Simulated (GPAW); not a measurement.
## Work function of Bi2Te2S quintuple layer monolayer at several levels

How far do functional and basis move the work function of Bi2Te2S quintuple layer monolayer? Where a layer proves gapped, the work function hangs on where the smearing puts the Fermi level, and the band edges take its place.

Main program and level: GPAW 26.7.0; GPAW, PAW setups; layer in a repeated cell with vacuum, relaxation of atoms and in-plane cell, in the first sound run; inputs show where later runs differ.

## Step 1: The starting structure

The cell holds 5 atoms: 2 Te, 2 Bi and 1 S. Its edges and angles: a = 4.250 Å, b = 4.250 Å, c = 21.200 Å, α = 90.0°, β = 90.0°, γ = 120.0°. Vacuum lies along c.

## Step 2: Relaxation

The atoms are relaxed first, since the surface dipole, and with it the work function, follows the positions of the outer layers.

File run.py:

```python
import json
import numpy as np
from ase import Atoms
from ase.filters import FrechetCellFilter
from ase.optimize import BFGS
from gpaw import GPAW, PW

slab = Atoms(
    ['Te', 'Bi', 'S', 'Bi', 'Te'],
    positions=[
        [-0.00000, 2.45374, 7.00000],
        [2.12500, 1.22687, 8.65000],
        [0.00000, 0.00000, 10.60000],
        [-0.00000, 2.45374, 12.55000],
        [2.12500, 1.22687, 14.20000]],
    cell=[[4.25, 0.0, 0.0], [-2.125, 3.68061, 0.0], [0.0, 0.0, 21.2]],
    pbc=[True, True, True])

slab.calc = GPAW(mode=PW(600), xc='PBE', kpts={'size': (9, 9, 1), 'gamma': True},
                 occupations={'name': 'fermi-dirac', 'width': 0.05}, nbands='160%',
                 convergence={'density': 1e-05}, maxiter=200,
                 symmetry={'tolerance': 1e-3}, txt='slab.txt')
result = {}
# The in-plane cell is free; stress needs a cell that repeats along all three vectors
path = []
opt = BFGS(FrechetCellFilter(slab, mask=[1, 1, 0, 0, 0, 1]), maxstep=0.2)
opt.attach(lambda: path.append((slab.get_potential_energy(), slab.positions.tolist(), slab.get_forces().tolist())))
result['relaxed'] = bool(opt.run(fmax=0.02, steps=45))
result['path'] = path
result['cell'] = slab.cell.tolist()
print('in-plane lattice', slab.cell.cellpar().round(4)[[0, 1, 5]])
energy = slab.get_potential_energy()
fermi = slab.calc.get_fermi_level()
v = slab.calc.get_electrostatic_potential().mean((0, 1)) - fermi
n = slab.calc.get_pseudo_density().mean((0, 1))
L = slab.cell[2, 2]
z = np.arange(len(v)) * L / len(v)
low, high = slab.positions[:, 2].min(), slab.positions[:, 2].max()
below, above = np.interp([low - 4.8, high + 4.8], z, v)
slopes = [np.interp(x, z, np.gradient(v, z)) for x in (low - 4.8, high + 4.8)]
eps = np.array([[slab.calc.get_eigenvalues(k, s) for k in range(len(slab.calc.get_ibz_k_points()))]
                for s in range(slab.calc.get_number_of_spins())]) - fermi
top, bottom = eps[eps < 0].max(), eps[eps > 0].min()
dipole = slab.get_dipole_moment()[2]
print(f'energy {energy:.4f} eV, Fermi level {fermi:.4f} eV, dipole {dipole:.5f} e A')
print(f'potential 4.8 A off the faces, from the Fermi level: lower {below:.4f} eV, upper {above:.4f} eV')
print(f'slope of the potential there: lower {slopes[0]:.5f}, upper {slopes[1]:.5f} eV/A')
print(f'nearest levels on the mesh: {top:.4f} and {bottom:.4f} eV')
print('magnetic moment', round(slab.get_magnetic_moment(), 3))
result.update(energy=energy, fermi=fermi, dipole=dipole, below=below, above=above, slopes=slopes, edges=[top, bottom],
              z=z.tolist(), v=v.tolist(), n=n.tolist(), positions=slab.positions.tolist(),
              forces=slab.get_forces(apply_constraint=False).tolist(), moments=slab.get_magnetic_moments().tolist())
json.dump(result, open('result.json', 'w'))
```

The run is started by

```bash
$ OMP_NUM_THREADS=1 OPENBLAS_NUM_THREADS=1 python run.py
```

Log:

```text
Step          Energy          fmax
BFGS:    0      -21.009490        1.623846
BFGS:    1      -21.105781        1.273972
BFGS:    2      -21.245310        0.206818
BFGS:    3      -21.247838        0.177929
BFGS:    4      -21.252752        0.234962
BFGS:    5      -21.259268        0.246413
BFGS:    6      -21.265287        0.178268
BFGS:    7      -21.267902        0.108668
BFGS:    8      -21.268798        0.120738
BFGS:    9      -21.269823        0.119449
BFGS:   10      -21.272037        0.112736
BFGS:   11      -21.275067        0.127759
BFGS:   12      -21.277291        0.080598
BFGS:   13      -21.277971        0.022301
BFGS:   14      -21.278022        0.001804
in-plane lattice [  4.2845   4.2845 120.    ]
energy -21.2780 eV, Fermi level -0.0121 eV, dipole -0.00063 e A
potential 4.8 A off the faces, from the Fermi level: lower 4.9690 eV, upper 4.9690 eV
slope of the potential there: lower -0.00011, upper 0.00011 eV/A
nearest levels on the mesh: -0.5658 and 0.4148 eV
magnetic moment 0.0
```

It took 15 min on 1 thread of Intel Xeon at 2.60GHz (Ice Lake), shared host; peak memory 0.7 GiB.

This step gave:

```yaml
dipole_along_the_normal: -6.26e-4 e·Å
levels_nearest_the_fermi_level_on_the_mesh: -0.5658, 0.4148 eV from the Fermi level
```

The electrostatic potential energy of an electron (without an applied field's), less the Fermi level, planar mean oscillates, so the rows of the table below give means over windows of 1.94 Å about each position, cut where the curve ends. Its maxima inside the range that stand out by 2 % of the span (Å: eV): 8.0: -3.12, 9.9: -0.942, 11.3: -0.942, 13.2: -3.12. Its minima: 7.1: -12.8, 8.8: -13.6, 10.6: -8.84, 12.4: -13.6, 14.1: -12.8.

Table of electrostatic potential energy of an electron (without an applied field's), less the Fermi level, planar mean by z; means over each step:

```
z (Å)  electrostatic potential energy of an electron (without an applied field's), less the Fermi level, planar mean (eV)
 0.97                                                                                                                4.97
 2.91                                                                                                                4.97
 4.85                                                                                                                4.71
 6.79                                                                                                               -5.34
 8.73                                                                                                               -7.48
10.67                                                                                                               -3.68
12.61                                                                                                               -7.65
14.55                                                                                                               -4.74
16.49                                                                                                                4.79
18.43                                                                                                                4.97
20.37                                                                                                                4.97
```

The pseudo valence density, planar mean oscillates, so the rows of the table below give means over windows of 2.3 Å about each position, cut where the curve ends. Its maxima inside the range that stand out by 2 % of the span (Å: e/Å³): 6.5: 0.209, 8.8: 0.929, 10.2: 0.274, 11.0: 0.274, 12.4: 0.929, 14.7: 0.209. Its minima: 7.1: 0.0812, 9.7: 0.232, 10.6: 0.237, 11.5: 0.232, 14.1: 0.0812.

Table of pseudo valence density, planar mean by z; means over each step:

```csv
z (Å),"pseudo valence density, planar mean (e/Å³)"
1.15,0
3.45,3.2e-4
5.75,0.0781
8.05,0.407
10.35,0.270
12.65,0.452
14.95,0.105
17.25,0.00131
19.55,2.1e-6
```

The relaxation lowered the energy of the cell by 0.269 eV (energies extrapolated to zero smearing; the optimiser's log prints free energies). The largest force left on a free atom is 0.0018 eV/Å.

## Step 3: The slab's potential

With the geometry fixed, the planar mean of the potential gives the vacuum level on each side.

This step: GPAW, PAW setups; slab in vacuum (GPAW 26.7.0).

The cell differs from the one that the last finished run ended in (c 21.200 → 21.082 Å).

run.py: that of step 2 with these lines changed.

```diff
@@ -3,4 +3,2 @@
 from ase import Atoms
-from ase.filters import FrechetCellFilter
-from ase.optimize import BFGS
 from gpaw import GPAW, PW
@@ -10,23 +8,16 @@
     positions=[
-        [-0.00000, 2.45374, 7.00000],
-        [2.12500, 1.22687, 8.65000],
-        [0.00000, 0.00000, 10.60000],
-        [-0.00000, 2.45374, 12.55000],
-        [2.12500, 1.22687, 14.20000]],
-    cell=[[4.25, 0.0, 0.0], [-2.125, 3.68061, 0.0], [0.0, 0.0, 21.2]],
-    pbc=[True, True, True])
+        [0.00000, 2.47366, 7.00000],
+        [2.14225, 1.23683, 8.78533],
+        [0.00000, 0.00000, 10.54106],
+        [-0.00000, 2.47366, 12.29678],
+        [2.14225, 1.23683, 14.08211]],
+    cell=[[4.2845, -0.0, 0.0], [-2.14225, 3.71048, 0.0], [0.0, 0.0, 21.0821]],
+    pbc=[True, True, False])
 
-slab.calc = GPAW(mode=PW(600), xc='PBE', kpts={'size': (9, 9, 1), 'gamma': True},
+slab.calc = GPAW(mode=PW(400), xc='PBE', kpts={'size': (9, 9, 1), 'gamma': True},
                  occupations={'name': 'fermi-dirac', 'width': 0.05}, nbands='160%',
                  convergence={'density': 1e-05}, maxiter=200,
+                 poissonsolver={'dipolelayer': 'xy'},
                  symmetry={'tolerance': 1e-3}, txt='slab.txt')
 result = {}
-# The in-plane cell is free; stress needs a cell that repeats along all three vectors
-path = []
-opt = BFGS(FrechetCellFilter(slab, mask=[1, 1, 0, 0, 0, 1]), maxstep=0.2)
-opt.attach(lambda: path.append((slab.get_potential_energy(), slab.positions.tolist(), slab.get_forces().tolist())))
-result['relaxed'] = bool(opt.run(fmax=0.02, steps=45))
-result['path'] = path
-result['cell'] = slab.cell.tolist()
-print('in-plane lattice', slab.cell.cellpar().round(4)[[0, 1, 5]])
 energy = slab.get_potential_energy()
```

Log:

```text
energy -21.1596 eV, Fermi level 0.0164 eV, dipole -0.00025 e A
potential 4.8 A off the faces, from the Fermi level: lower 4.9702 eV, upper 4.9676 eV
slope of the potential there: lower -0.00015, upper 0.00015 eV/A
nearest levels on the mesh: -0.5661 and 0.4154 eV
magnetic moment 0.0
```

It took 38 s on 1 thread; peak memory 0.26 GiB.

Numbers from this step:

| Quantity | Value |
| --- | --- |
| dipole along the normal | -2.50e-4 e·Å |
| levels nearest the Fermi level on the mesh | -0.5661, 0.4154 eV from the Fermi level |
| upper work function | 4.968 eV |
| lower work function | 4.970 eV |
| upper ionisation energy | 5.534 eV |

The electrostatic potential energy of an electron (without an applied field's), less the Fermi level, planar mean oscillates, so the rows of the table below give means over windows of 1.94 Å about each position, cut where the curve ends. Its maxima inside the range that stand out by 2 % of the span (Å: eV): 7.9: -3.11, 9.8: -0.928, 11.3: -0.929, 13.2: -3.12. Its minima: 7.0: -12.7, 8.8: -13.5, 10.5: -8.84, 12.3: -13.5, 14.1: -12.7.

Electrostatic potential energy of an electron (without an applied field's), less the Fermi level, planar mean against z; means over each step:

```
z (Å)  electrostatic potential energy of an electron (without an applied field's), less the Fermi level, planar mean (eV)
 0.97                                                                                                                4.97
 2.91                                                                                                                4.97
 4.85                                                                                                                4.66
 6.79                                                                                                               -5.55
 8.73                                                                                                               -7.41
10.67                                                                                                               -3.74
12.61                                                                                                               -7.73
14.55                                                                                                               -4.43
16.49                                                                                                                4.82
18.43                                                                                                                4.97
20.37                                                                                                                4.97
```

Table of pseudo valence density, planar mean by z:

| z (Å) | pseudo valence density, planar mean (e/Å³) |
| --- | --- |
| 0.00 | 1.1e-6 |
| 0.65 | 0 |
| 1.08 | 0 |
| 1.72 | 1.9e-6 |
| 2.15 | 3.7e-6 |
| 2.80 | 1.4e-5 |
| 3.44 | 9.4e-5 |
| 3.87 | 3.1e-4 |
| 4.52 | 0.00188 |
| 5.16 | 0.0116 |
| 5.59 | 0.0376 |
| 6.24 | 0.166 |
| 6.67 | 0.179 |
| 7.31 | 0.202 |
| 7.96 | 0.268 |
| 8.39 | 0.496 |
| 9.04 | 0.689 |
| 9.68 | 0.231 |
| 10.11 | 0.269 |
| 10.76 | 0.265 |
| 11.19 | 0.242 |
| 11.83 | 0.398 |
| 12.48 | 0.800 |
| 12.91 | 0.317 |
| 13.55 | 0.262 |
| 14.20 | 0.0959 |
| 14.63 | 0.208 |
| 15.27 | 0.0653 |
| 15.70 | 0.0210 |
| 16.35 | 0.00346 |
| 16.99 | 5.6e-4 |
| 17.43 | 1.7e-4 |
| 18.07 | 2.9e-5 |
| 18.72 | 3.6e-6 |
| 19.15 | 0 |
| 19.79 | 1.3e-6 |
| 20.22 | 1.1e-6 |
| 20.87 | 0 |

The layer is gapped, so the Fermi level lies somewhere inside the gap, set by smearing and numerics, and these work functions are no property of the material; the band edges below the vacuum level are. The potential is flat to 1.5e-4 eV/Å where it is read, so the vacuum is wide enough.

## Step 4: OptPBE vdW: xc = "optPBE-vdW"

The same geometry under optPBE-vdW, to see how far the functional moves the levels against the vacuum (the van der Waals functionals take revPBE setups).

run.py: that of step 3 with these lines changed.

```diff
@@ -16,3 +16,3 @@
 
-slab.calc = GPAW(mode=PW(400), xc='PBE', kpts={'size': (9, 9, 1), 'gamma': True},
+slab.calc = GPAW(mode=PW(400), xc='optPBE-vdW', kpts={'size': (9, 9, 1), 'gamma': True},
                  occupations={'name': 'fermi-dirac', 'width': 0.05}, nbands='160%',
```

Log:

```text
energy -87.4856 eV, Fermi level -0.0733 eV, dipole -0.00025 e A
potential 4.8 A off the faces, from the Fermi level: lower 5.1532 eV, upper 5.1507 eV
slope of the potential there: lower -0.00024, upper 0.00024 eV/A
nearest levels on the mesh: -0.5814 and 0.4332 eV
magnetic moment 0.0
```

Wall time 65 s (1 thread); peak memory 0.46 GiB.

This step gave:

```yaml
dipole_along_the_normal: -2.48e-4 e·Å
levels_nearest_the_fermi_level_on_the_mesh: -0.5814, 0.4332 eV from the Fermi level
upper_work_function: 5.151 eV
lower_work_function: 5.153 eV
upper_ionisation_energy: 5.732 eV
```

Table of electrostatic potential energy of an electron (without an applied field's), less the Fermi level, planar mean by z:

```
z (Å)  electrostatic potential energy of an electron (without an applied field's), less the Fermi level, planar mean (eV)
  0.0                                                                                                                5.15
  0.5                                                                                                                5.15
  1.0                                                                                                                5.15
  1.5                                                                                                                5.15
  2.0                                                                                                                5.15
  2.5                                                                                                                5.15
  3.0                                                                                                                5.15
  3.5                                                                                                                5.15
  4.0                                                                                                                5.14
  4.5                                                                                                                5.10
  5.0                                                                                                                4.95
  5.5                                                                                                                4.40
  6.0                                                                                                                2.31
  6.5                                                                                                               -4.53
  7.0                                                                                                               -12.7
  7.5                                                                                                               -6.23
  8.0                                                                                                               -3.62
  8.5                                                                                                               -10.9
  9.0                                                                                                               -11.7
  9.5                                                                                                               -2.91
 10.0                                                                                                               -1.77
 10.5                                                                                                               -8.60
 11.0                                                                                                               -2.67
 11.5                                                                                                               -1.99
 12.0                                                                                                               -10.3
 12.5                                                                                                               -12.1
 13.0                                                                                                               -4.24
 13.5                                                                                                               -5.08
 14.0                                                                                                               -12.5
 14.5                                                                                                               -6.26
 15.0                                                                                                                1.62
 15.5                                                                                                                4.22
 16.0                                                                                                                4.90
 16.5                                                                                                                5.08
 17.0                                                                                                                5.13
 17.5                                                                                                                5.15
 18.0                                                                                                                5.15
 18.5                                                                                                                5.15
 19.0                                                                                                                5.15
 19.5                                                                                                                5.15
 20.0                                                                                                                5.15
 20.5                                                                                                                5.15
```

The pseudo valence density, planar mean by z:

```csv
z (Å),"pseudo valence density, planar mean (e/Å³)"
3.0,4.0e-5
3.5,1.5e-4
4.0,5.7e-4
4.5,0.00203
5.0,0.00795
5.5,0.0307
6.0,0.104
6.5,0.201
7.0,0.0986
7.5,0.254
8.0,0.277
8.5,0.651
9.0,0.727
9.5,0.259
10.0,0.256
10.5,0.243
11.0,0.266
11.5,0.246
12.0,0.625
12.5,0.768
13.0,0.296
13.5,0.262
14.0,0.100
14.5,0.190
15.0,0.124
15.5,0.0370
16.0,0.00996
16.5,0.00260
17.0,6.8e-4
17.5,1.9e-4
18.0,5.1e-5
```

Force by atom:

| atom | x (eV/Å) | y (eV/Å) | z (eV/Å) | size |
| --- | --- | --- | --- | --- |
| Te1 | 0.000 | 0.000 | -0.207 | 0.207 |
| Bi2 | 0.000 | 0.000 | 0.069 | 0.069 |
| S3 | 0.000 | 0.000 | 0.000 | 0.000 |
| Bi4 | 0.000 | 0.000 | -0.069 | 0.069 |
| Te5 | 0.000 | 0.000 | 0.207 | 0.207 |

The highest filled level lies 0.581 eV under the Fermi level, so the ionisation energy from the upper face is 5.151 + 0.581 = 5.732 eV, against 5.534 eV in the base run.

[end of part 1 of 2]

[Logs are printed without paths, hosts, clocks, repeated set-up lines and the standing remarks that a program may print on its own settings, such as how far it seeks lower states.]

[Hosts, paths, dates, database ids (printed as entryN), source tags and the programs' standing remarks are cut or masked in the printed files.]
